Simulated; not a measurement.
# Ge4H (hydrogen-terminated (111) film, 8 layers): band edges against the vacuum level

How far do hybrids and GW move each band edge of Ge4H (hydrogen-terminated (111) film, 8 layers) on an absolute scale?

Main program and level: unnamed code; density functionals and G0W0, plane waves, PAW, Coulomb interaction cut off across the vacuum.

### Step 1. The structure

The cell holds 10 atoms: 8 Ge and 2 H. Its edges and angles: a = 4.001 Å, b = 4.001 Å, c = 50.500 Å, α = 90.0°, β = 90.0°, γ = 120.0°. It derives from Ge. Vacuum lies along c.

The structure was relaxed with PBEsol (ions only). The runs that relaxed it are not among those shown. The Coulomb interaction is cut off across the vacuum.

### Step 2. PBEsol, 6×6×1 mesh

Levels along a band path, at the cheap level, show where the edges lie and whether the meshes to come will hold them.

This step: DFT, PBEsol, plane waves, PAW; PAW set soft_1.

input.yaml

```yaml
crystal:
  lattice:
    - [4.000810168, 0.0, 0.0]
    - [-2.000405084, 3.4648032412, 0.0]
    - [0.0, 0.0, 50.5]
  atoms:
    - { symbol: Ge, position: [0.3333333333, 0.6666666667, 0.3956564849] }
    - { symbol: Ge, position: [0.0, 0.0, 0.4111404981] }
    - { symbol: Ge, position: [0.0, 0.0, 0.4595415556] }
    - { symbol: Ge, position: [0.6666666667, 0.3333333333, 0.4757361296] }
    - { symbol: Ge, position: [0.6666666667, 0.3333333333, 0.5242638704] }
    - { symbol: Ge, position: [0.3333333333, 0.6666666667, 0.5404584444] }
    - { symbol: Ge, position: [0.3333333333, 0.6666666667, 0.5888595019] }
    - { symbol: Ge, position: [0.0, 0.0, 0.6043435151] }
    - { symbol: H, position: [0.3333333333, 0.6666666667, 0.36490774] }
    - { symbol: H, position: [0.0, 0.0, 0.63509226] }
  periodic: [true, true, false]
kpoints:
  mp_grid: { grid: [6, 6, 1] }
  band_path:
    path:
      - [0, 0, 0]
      - [0.5, 0, 0]
      - [0.3333333333333, 0.3333333333333, 0]
      - [0, 0, 0]
    npoints: 10
hamiltonian:
  xc: pbesol
  pseudopotentials: { kind: paw, paw: { folder: soft_1 }, xc_functional: pbe }
scf:
  occupations: { method: fermi_dirac, width: 0.02 }
  n_extra_bands: 7
output:
  eigenvalues: true
  forces: true
  stress: true
  write_density: true
  write_potential: true
  elf: true
  volumetric_format: npy
```

Run with:

```console
> dft run input.yaml --threads 3 --pin off --max-ram 92160MiB --backend cuda --events-out ev --progress --plain --runs-dir out --devices 1 --max-vram 13GiB
```

Numbers of over 12 decimals in the logs are rounded to 6 here.

What it wrote:

```text
scf.n_extra_bands = 7 over 57 filled bands (N_el = 114.0): the run solves 64 bands
GPUs: using 1 of 1 available (devices: 1).
Engine: dft, x86_64-unknown-linux-gnu
Pseudopotentials: kind: paw
Pseudopotential: Ge, paw, valence charge 14, recommended cutoff 420 eV (normal), soft_1/Ge.paw
Pseudopotential: H, paw, valence charge 1, recommended cutoff 420 eV (normal), soft_1/H.paw
Functional definition: PBEsol
  exchange = pbesol_x
  correlation = pbesol_c
device memory: the entry about to start is reckoned to put 6.6 GiB on a device that reports 48.9 GiB free (of which the cap on the GPU budget leaves the run 13.0 GiB)
GPU FFT provider: cuFFT
GPU libraries: cuBLAS 13.8.2, cuFFT 12.4.0, cuSOLVER 12.3.4
Crystal: 10 atoms, lattice volume = 700.032 Å³
Basis set: ecut = 420 eV, 13837 PW (Γ), exchange–correlation on 54×54×720 points (8 copies of the dense FFT grid, shifted against one another)
Bands: 64, of which v1, the nominal top of the filled ones, is band 57 counted from 1 (56 counted from 0)
Symmetry: 12 space group operations
Space group: P-3m1 (ITA 164), of the structure as read, at distance tolerance 8.9e-5 Å
k-points: 7 of 36
Non-local potential: Ge, projectors of the file, l = 0: 2, l = 1: 2, l = 2: 3, l = 3: 1
Non-local potential: H, projectors of the file, l = 0: 2, l = 1: 1
PAW form: soft (Blöchl's): semilocal exchange-correlation on the pseudo side does not see the compensation charge
PAW frozen core: Ge, regenerated for the run's functional, and the local potential with it (the file was generated under x = pbe(κ = 0.804, μ = 0.219515), c = pbe(β = 0.066725))
PAW one-centre angular grid: Ge, 590 points (default); XC on 64 Gauss nodes
PAW one-centre angular grid: H, 110 points (default); XC on 64 Gauss nodes
Initial density: superposition of atomic densities (neutral atoms: chi_scale 0, normalization atom)
Initial wavefunctions: pseudopotential atomic-orbital guess
GPU buffer pool allocated for 262440 grid points (all kernels)
GPU transforms: local potential and band sums: pruned to the plane-wave sphere, on 27×27×360
Functional: x = pbesol(κ = 0.804, μ = 0.123457), c = pbesol(β = 0.046)
iter 1 solved again at ethr=2.72e-3 eV; its pass at ethr=3.10e-3 eV (dr2=3.10e0 eV) is discarded
SCF iter   1: F=—  HF=-34059.384902 eV  |F-HF|=—  |Δ(HF+E_count)|=         —  Δρ=2.30e-2  dr2=3.08e0  ethr=2.72e-3  ⟨swp⟩=1.0  Hψ=2591  notcnv=0
preconditioner: auto → Resta (q_TF=auto, 2.016 Å⁻¹)  ε∞=1.5  [insulator: Δε(μ)=0.456 eV  Ē_g=21.272 eV  σ=0.020 eV  W_gap=1.00  n_scr=122 (ndim 8)  ℏωp=15.0 eV  f_vac=0.695  D(μ)=0.00/eV (n_scr^D=0)  ε∞_Penn≈1.5  vacuum switching on, ρ_ref=3.3e-2 e/Å³]
SCF iter   2: F=—  HF=-34058.792779 eV  |F-HF|=—  |Δ(HF+E_count)|=   5.92e-1  Δρ=1.08e-2  dr2=6.70e-1  ethr=2.70e-3  ⟨swp⟩=3.0  Hψ=604  notcnv=0
SCF iter   3: F=—  HF=-34058.735589 eV  |F-HF|=—  |Δ(HF+E_count)|=   5.72e-2  Δρ=2.67e-3  dr2=6.15e-1  ethr=5.87e-4  ⟨swp⟩=4.0  Hψ=835  notcnv=0  defer=9
SCF iter   4: F=—  HF=-34058.657812 eV  |F-HF|=—  |Δ(HF+E_count)|=   7.78e-2  Δρ=1.16e-3  dr2=1.72e-2  ethr=5.40e-4  ⟨swp⟩=4.0  Hψ=639  notcnv=0  defer=10
SCF iter   5: F=—  HF=-34058.656143 eV  |F-HF|=—  |Δ(HF+E_count)|=   1.67e-3  Δρ=4.86e-4  dr2=1.33e-3  ethr=1.51e-5  ⟨swp⟩=3.7  Hψ=724  notcnv=0  defer=10
SCF iter   6: F=—  HF=-34058.656328 eV  |F-HF|=—  |Δ(HF+E_count)|=   1.85e-4  Δρ=1.71e-4  dr2=1.41e-4  ethr=1.17e-6  ⟨swp⟩=3.1  Hψ=762  notcnv=0  defer=10
SCF iter   7: F=—  HF=-34058.656314 eV  |F-HF|=—  |Δ(HF+E_count)|=   1.44e-5  Δρ=3.27e-5  dr2=4.99e-6  ethr=1.24e-7  ⟨swp⟩=3.0  Hψ=812  notcnv=0  defer=10
SCF iter   8: F=—  HF=-34058.656528 eV  |F-HF|=—  |Δ(HF+E_count)|=   2.14e-4  Δρ=1.02e-5  dr2=6.38e-7  ethr=4.38e-9  ⟨swp⟩=3.4  Hψ=935  notcnv=0  defer=10
SCF iter   9: F=-34058.656528 eV  HF=-34058.656528 eV  |F-HF|=3.46e-8  |Δ(HF+E_count)|=   5.83e-7  Δρ=2.68e-6  dr2=5.36e-8  ethr=8.77e-11  ⟨swp⟩=22.9  Hψ=5012  notcnv=0
SCF 1 converged in 9 iterations: F = -34058.656528 eV  dr2 = 5.36e-8
[...]
device memory: the entry about to start is reckoned to put 4.8 GiB on a device that reports 44.3 GiB free (of which the cap on the GPU budget leaves the run 13.0 GiB)
NSCF: frozen V_eff on 31 k-points
WARN: The output density's exchange-correlation potential varies sharply where the density is thin. Do not read a vacuum level from v_tot or v_xc, or from such a field of the output density. On a cell that repeats whose density bears no net charge and no dipole along the vacuum's axis use v_es (v_loc + v_h of the components); under efield.dipole_correction with no amplitude use v_es + v_field, which holds any externa [...]
SCF converged after 9 iterations
Free energy (F): -34058.656528 eV
Harris-Foulkes:  -34058.656528 eV  (|F-HF|=3.46e-8)
Internal energy: -34058.656525 eV  (E = F + TS)
E sigma→0 (E₀):  -34058.656527 eV
Entropy (-TS):   -0.000003 eV (-0.000 meV/atom)
Fermi energy:    -4.133208 eV
--- Per-component energies (eV) ---
  E_band       = -2639.891848
  E_kinetic    = 768.657826
  E_local      = -721259.918461  (includes V_loc(G=0)·N_el)
  E_nonlocal   = 1759.768697
  E_hartree    = 359487.897234
  E_xc         = -584.711024
  E_vxc        = -542.140667  (∫ρ·V_xc dr)
  E_paw        = -15784.274253  (= ΣΔE_a)
  E_vpaw       = -2341.990283  (= ΣTr[D̂ρ^β])
  E_aug_tail   = -0.001641  (compensation charges beyond the density's cutoff)
  E_ewald      = 341546.581594
  E_core_change = 7.343502  (= ΣΔE_core)
  E_smearing   = -0.000003  (= −TS)
  E_closure    = -0.000000  (closes the sum)
  Σ components = -34058.656528   (vs F -34058.656528, Δ=0.00e0)
--- Forces (eV/Å), atoms counted from 1 ---
  atom   1  Ge     0.00000000    -0.00000000     0.00217886
  atom   2  Ge    -0.00000000     0.00000000     0.00480415
  atom   3  Ge    -0.00000000    -0.00000000    -0.00327993
  atom   4  Ge     0.00000000     0.00000000     0.00394549
  atom   5  Ge    -0.00000000    -0.00000000    -0.00394549
  atom   6  Ge    -0.00000000     0.00000000     0.00327993
  atom   7  Ge     0.00000000    -0.00000000    -0.00480415
  atom   8  Ge     0.00000000     0.00000000    -0.00217886
  atom   9  H      0.00000000     0.00000000    -0.00407572
  atom  10  H      0.00000000     0.00000000     0.00407572
  max |Σ_I F_I| component: 1.82e-17 eV/Å
--- 2D stress c σ (N/m, compression-positive) ---
        0.563178       0.000000       0.000000
       -0.000000       0.563178       0.000000
        0.000000       0.000000       0.000000
  P = ½ c Tr σ = 0.5632 N/m
--- Band table (eV; the first three rows and the last of 7) ---
  k-point 0: bands = [... 53 lower, -4.7500, -4.7500, -4.3240, -4.3240, -3.9562, -3.7535, -3.5703, -3.3854, ... 3 higher]
  k-point 1: bands = [... 53 lower, -5.7343, -5.2995, -5.2406, -4.7715, -2.7428, -2.5301, -2.4929, -2.3326, ... 3 higher]
  k-point 2: bands = [... 53 lower, -6.4839, -5.9637, -5.8941, -5.4733, -3.3176, -3.1820, -2.9072, -2.5514, ... 3 higher]
  k-point 6: bands = [... 53 lower, -7.7970, -6.7485, -6.7485, -6.7265, -2.2631, -2.1441, -2.1441, -0.7322, ... 3 higher]
  ° read free of the cell's end (the report's vacuum.weakly_bound_levels)
```

Run time: 10 s. Hardware: 1 × NVIDIA H100 80GB HBM3 (shared by 6 runs) with 3 threads of AMD EPYC 7R13 (Zen 3), shared host; peak memory 1.2 GiB; 12 s of CPU time.

This step gave:

- filled bands: 57
- gap: 0.3678 eV
- valence top at: Γ
- conduction bottom at: Γ
- least direct gap: 0.3678 eV
- cell height: 50.5 Å
- thickness between outer atoms: 13.64 Å
- ionisation potential (top face): 4.324 eV
- electron affinity (top face): 3.956 eV

The gap is direct, at Γ.

The planar mean of the electrostatic potential energy by height above the sheet's middle:

height above the sheet's middle (Å), planar mean of the electrostatic potential energy (eV) and a bar from the least value:
```
      -10        0.0 ##############################
       -9        0.0 ##############################
       -8       -0.1 ##############################
       -7       -1.7 ##########################
       -6       -4.7 ##################
       -5      -12.0 
       -4       -6.9 #############
       -3       -3.0 ######################
       -2      -10.6 ####
       -1       -8.6 #########
        0       -2.2 #########################
        1       -8.6 #########
        2      -10.6 ####
        3       -3.0 ######################
        4       -6.9 #############
        5      -12.0 
        6       -4.7 ##################
        7       -1.7 ##########################
        8       -0.1 ##############################
        9        0.0 ##############################
       10        0.0 ##############################
```

### Step 3. HSE06, 6×6×1 mesh

HSE06 mixes in a quarter of exact exchange at short range. Exchange couples all pairs of k points, which makes a full band path dear, so levels are read on the mesh and at chosen points.

This step: DFT, HSE06, plane waves, PAW; PAW set soft_1.

input.yaml, as its differences from that of step 2:

```diff
@@ -20,13 +20,9 @@
   band_path:
-    path:
-      - [0, 0, 0]
-      - [0.5, 0, 0]
-      - [0.3333333333333, 0.3333333333333, 0]
-      - [0, 0, 0]
-    npoints: 10
+    path: [[0.0, 0.0, 0.0], [0.5, 0.0, 0.0], [0.3333333333, 0.3333333333, 0.0]]
+    npoints: 1
 hamiltonian:
-  xc: pbesol
-  pseudopotentials: { kind: paw, paw: { folder: soft_1 }, xc_functional: pbe }
+  xc: hse06
+  pseudopotentials: { kind: paw, paw: { folder: soft_1 } }
 scf:
-  occupations: { method: fermi_dirac, width: 0.02 }
+  occupations: { method: fixed }
   n_extra_bands: 7
@@ -34,4 +30,2 @@
   eigenvalues: true
-  forces: true
-  stress: true
   write_density: true
```

What it wrote:

```text
[...]
GPUs: using 1 of 1 available (devices: 1).
[...]
davidson cushion auto → on  (no smearing: the cushion is to keep the highest requested band from converging to the state above it; pin scf.eigensolver.cushion to override)
[...]
GPU FFT provider: cuFFT
GPU libraries: cuBLAS 13.8.2, cuFFT 12.4.0, cuSOLVER 12.3.4
Crystal: 10 atoms, lattice volume = 700.032 Å³
Basis set: ecut = 420 eV, 13837 PW (Γ)
Bands: 64, of which v1, the nominal top of the filled ones, is band 57 counted from 1 (56 counted from 0)
Symmetry: 12 space group operations
[...]
k-points: 7 of 36
[...]
GPU buffer pool allocated for 262440 grid points (all kernels)
[...]
SCF iter   8: F=-34391.006004 eV  HF=-34391.006026 eV  |F-HF|=2.21e-5  |Δ(HF+E_count)|=   1.04e-5  Δρ=2.85e-5  dr2=1.17e-5  ethr=6.93e-8  ⟨swp⟩=4.3  Hψ=1476  notcnv=0
SCF 1 stopped early in 8 iterations: F = -34391.006004 eV  dr2 = 1.17e-5
[...]
NSCF: frozen V_eff on 3 k-points
[...]
hybrid SCF converged: 2 outer / 11 inner (+8 warm-up), last move |dexx| = 4.82e-6 eV, tail = 1.45e-7 eV
Stability not checked: this state was not tested for a lower state beside it, because the functional holds exact exchange (a hybrid, or Hartree-Fock), whose exchange loop this test does not read (fock_operator; see scf.lower_state_search)
Free energy (F): -34398.238563 eV
Frozen-core exchange: fock
[...]
Internal energy: -34398.238563 eV  (E = F + TS)
E sigma→0 (E₀):  -34398.238563 eV
Fermi energy:    -4.674902 eV
[...]
--- Band table (eV; the first three rows and the last of 7) ---
  k-point 0: bands = [... 53 lower, -5.1293, -5.1293, -4.6749, -4.6749, -3.6033, -3.3674, -3.1012, -2.9932, ... 3 higher]
  k-point 1: bands = [... 53 lower, -6.1949, -5.7233, -5.6553, -5.1513, -2.3285, -2.1920, -2.1695, -1.9352, ... 3 higher]
  k-point 2: bands = [... 53 lower, -7.0182, -6.4470, -6.3594, -5.9160, -3.0351, -2.8262, -2.6078, -2.1938, ... 3 higher]
  k-point 6: bands = [... 53 lower, -8.5434, -7.2971, -7.2971, -7.2669, -1.9004, -1.7812, -1.7812, -0.2704, ... 3 higher]
  the weakly bound empty levels are not read free of the cell's end (exact_exchange)
```

The job ended after 56 s (1 × NVIDIA H100 80GB HBM3 (shared by 6 runs) with 3 threads; peak memory 2.2 GiB; 92 s of CPU time).

Numbers from this step:

| Quantity | Value |
| --- | --- |
| gap | 1.072 eV |
| valence top at | Γ |
| conduction bottom at | Γ |
| least direct gap | 1.072 eV |
| cell height | 50.5 Å |
| thickness between outer atoms | 13.64 Å |
| ionisation potential (top face) | 4.675 eV |
| electron affinity (top face) | 3.603 eV |
| exact-exchange fraction | 0.25 |

The gap stands +0.70 eV against PBEsol.

### Step 4. G0W0@PBEsol, 474 bands, 6×6×1 mesh

Now the one-shot GW correction: screening in the RPA, then the self-energy of the levels asked for. This step takes PAW set soft_1 files.

This step: G0W0 on PBEsol, plane waves, PAW; PAW set soft_1.

input.yaml, as its differences from that of step 3:

```diff
@@ -19,16 +19,12 @@
   mp_grid: { grid: [6, 6, 1] }
-  band_path:
-    path: [[0.0, 0.0, 0.0], [0.5, 0.0, 0.0], [0.3333333333, 0.3333333333, 0.0]]
-    npoints: 1
 hamiltonian:
-  xc: hse06
-  pseudopotentials: { kind: paw, paw: { folder: soft_1 } }
+  xc: pbesol
+  pseudopotentials: { kind: paw, paw: { folder: soft_1 }, xc_functional: pbe }
 scf:
   occupations: { method: fixed }
-  n_extra_bands: 7
-output:
-  eigenvalues: true
-  write_density: true
-  write_potential: true
-  elf: true
-  volumetric_format: npy
+gw:
+  n_empty_bands: 417
+  ecut_chi: 41
+  qp_bands: [v3, c3]
+  qp_kpoints: band_edges
+  screening: { model: contour_deformation }
```

What it wrote:

```text
GPUs: using 1 of 1 available (devices: 1).
[...]
GPU FFT provider: cuFFT
GPU libraries: cuBLAS 13.8.2, cuFFT 12.4.0, cuSOLVER 12.3.4
Crystal: 10 atoms, lattice volume = 700.032 Å³
Basis set: ecut = 420 eV, 13837 PW (Γ)
Bands: 69, of which v1, the nominal top of the filled ones, is band 57 counted from 1 (56 counted from 0)
Symmetry: 12 space group operations
[...]
k-points: 7 of 36
[...]
1    59     -2.5301    -9.0251    -3.5240   -13.0576  0.7189    -1.9853    -2.0216  root
[...]
6    57     -6.7264   -14.7164     1.8756   -12.7945  0.7013    -6.7730    -6.7727  root
     6    58     -2.2631    -7.6252    -3.6755   -11.7029  0.7240    -1.8436    -1.8610  root
     6    59     -2.1440    -7.5809    -3.6875   -11.6733  0.7229    -1.7212    -1.7391  root
     6    60     -2.1440    -7.5809    -3.6875   -11.6733  0.7229    -1.7212    -1.7391  root
[key lines of the parts left out:]
SCF converged after 9 iterations
Free energy (F): -34058.656561 eV
Fermi energy:    -4.324011 eV
```

The job ended after 47 s (1 × NVIDIA H100 80GB HBM3 (shared by 6 runs) with 3 threads; peak memory 2.3 GiB).

This step gave:

* bands summed: 474
* plane waves in the screening matrix: 401
* G0W0 gap on the mesh: 0.8718 eV
* k of the valence top: 0, 0, 0
* k of the conduction bottom: 0, 0, 0
* starting gap on the mesh: 0.3678 eV
* least direct G0W0 gap on the computed points: 0.8718 eV

The gap on the mesh goes from 0.37 eV to 0.87 eV, a correction of +0.50 eV. Between the two edge states, bare exchange in place of the xc potential would open the gap by 4.70 eV, and correlation takes back 4.20 eV.

### Step 5. G0W0@PBEsol, 1089 bands, 6×6×1 mesh

Bands and screening cutoff are moved together, since each hides the error of the other.

input.yaml, as its differences from that of step 4:

```diff
@@ -24,5 +24,6 @@
   occupations: { method: fixed }
+  convergence: { dr2_threshold: 1.0e-10 }
 gw:
-  n_empty_bands: 417
-  ecut_chi: 41
+  n_empty_bands: 1032
+  ecut_chi: 75.0
   qp_bands: [v3, c3]
```

What it wrote:

```text
GPUs: using 1 of 1 available (devices: 1).
[...]
GPU FFT provider: cuFFT
GPU libraries: cuBLAS 13.8.2, cuFFT 12.4.0, cuSOLVER 12.3.4
Crystal: 10 atoms, lattice volume = 700.032 Å³
Basis set: ecut = 420 eV, 13837 PW (Γ)
Bands: 69, of which v1, the nominal top of the filled ones, is band 57 counted from 1 (56 counted from 0)
Symmetry: 12 space group operations
[...]
k-points: 7 of 36
[...]
1    57     -4.7714   -15.1687     0.8559   -14.0716  0.7163    -5.0176    -5.0126  root
[...]
6    57     -6.7263   -14.7164     1.6164   -12.7945  0.6981    -7.0409    -7.0318  root
     6    58     -2.2630    -7.6252    -3.8530   -11.7028  0.7229    -2.0340    -2.0385  root
     6    59     -2.1439    -7.5809    -3.8630   -11.6733  0.7213    -1.9098    -1.9146  root
     6    60     -2.1439    -7.5809    -3.8630   -11.6733  0.7213    -1.9098    -1.9146  root
[key lines of the parts left out:]
SCF converged after 12 iterations
Free energy (F): -34058.656561 eV
Fermi energy:    -4.323907 eV
```

The job ended after 87 s (1 × NVIDIA H100 80GB HBM3 (shared by 6 runs) with 3 threads; peak memory 4.6 GiB).

Numbers from this step:

- bands summed: 1089
- plane waves in the screening matrix: 1013
- G0W0 gap on the mesh: 0.9692 eV
- k of the valence top: 0, 0, 0
- k of the conduction bottom: 0, 0, 0
- starting gap on the mesh: 0.3678 eV
- least direct G0W0 gap on the computed points: 0.9692 eV

Against the run with 6×6×1 mesh, 417 empty bands, screening to 41 eV, PAW set soft_1 files, the gap moves by +0.10 eV.

### Step 6. Edges on one scale

Energies in eV below the vacuum level of the top face. Times are wall times on 1 × NVIDIA H100 80GB HBM3 (shared by 6 runs) with 3 threads of AMD EPYC 7R13 (Zen 3), shared host, good to a factor of about two.

```
                  level   mesh  ionisation potential  electron affinity  difference  time
                 PBEsol  6×6×1                  4.32               3.96        0.37  10 s
                  HSE06  6×6×1                  4.67               3.60        1.07  56 s
 G0W0@PBEsol, 474 bands  6×6×1                  4.21               3.34        0.87  47 s
G0W0@PBEsol, 1089 bands  6×6×1                  4.55               3.58        0.97  87 s
```

### Step 7. Results

```json
{
 "PBEsol": "IP 4.32 eV, EA 3.96 eV",
 "HSE06": "IP 4.67 eV, EA 3.60 eV",
 "G0W0@PBEsol, 1089 bands (short of the band limit)": "IP 4.55 eV, EA 3.58 eV",
 "estimated G0W0 limit": "IP 4.81 eV, EA 3.76 eV",
 "known limits": "not at the basis limit; coarse mesh for a sheet; no spin-orbit coupling"
}
```

**Reading.** From 474 to 1089 bands the ionisation potential grows by +0.34 eV while the gap changes by +0.10 eV. A line in one over the bands estimates limits of 4.81 eV and 3.76 eV. Against PBEsol, G0W0 at that limit moves the valence edge by −0.48 eV and the conduction edge by +0.19 eV. Absolute G0W0 levels, the valence edge above all, usually converge more slowly with bands than the gap, and all values hold for this one mesh. In a film the band edges may be surface states, so its gap need not approach the bulk's. At these cutoffs the gaps of films stand short of the band limit, often by tenths of an eV, while the trend with thickness is less touched. The mesh in the plane is coarse for a sheet; gap and any exciton binding can still move on denser ones. The many-body steps are scalar-relativistic: spin-orbit coupling is not in them. The program marks a band-edge row as in doubt, so the gap is less sure than its digits.

[Paths, hosts, dates, memory and timing lines, banners, echoed tables and standing remarks are left out of the program output.]

[Logs are printed without paths, hosts, clocks, repeated set-up lines and the standing remarks that a program may print on its own settings, such as how far it seeks lower states.]

[Runs of the session that timed out or met a known fault of the program may be left out.]

[Cells called generated may have been cut or substituted from an entry of the Crystallography Open Database or the Materials Project.]

[Hosts, paths, dates, database ids (printed as entryN), source tags and the programs' standing remarks are cut or masked in the printed files.]
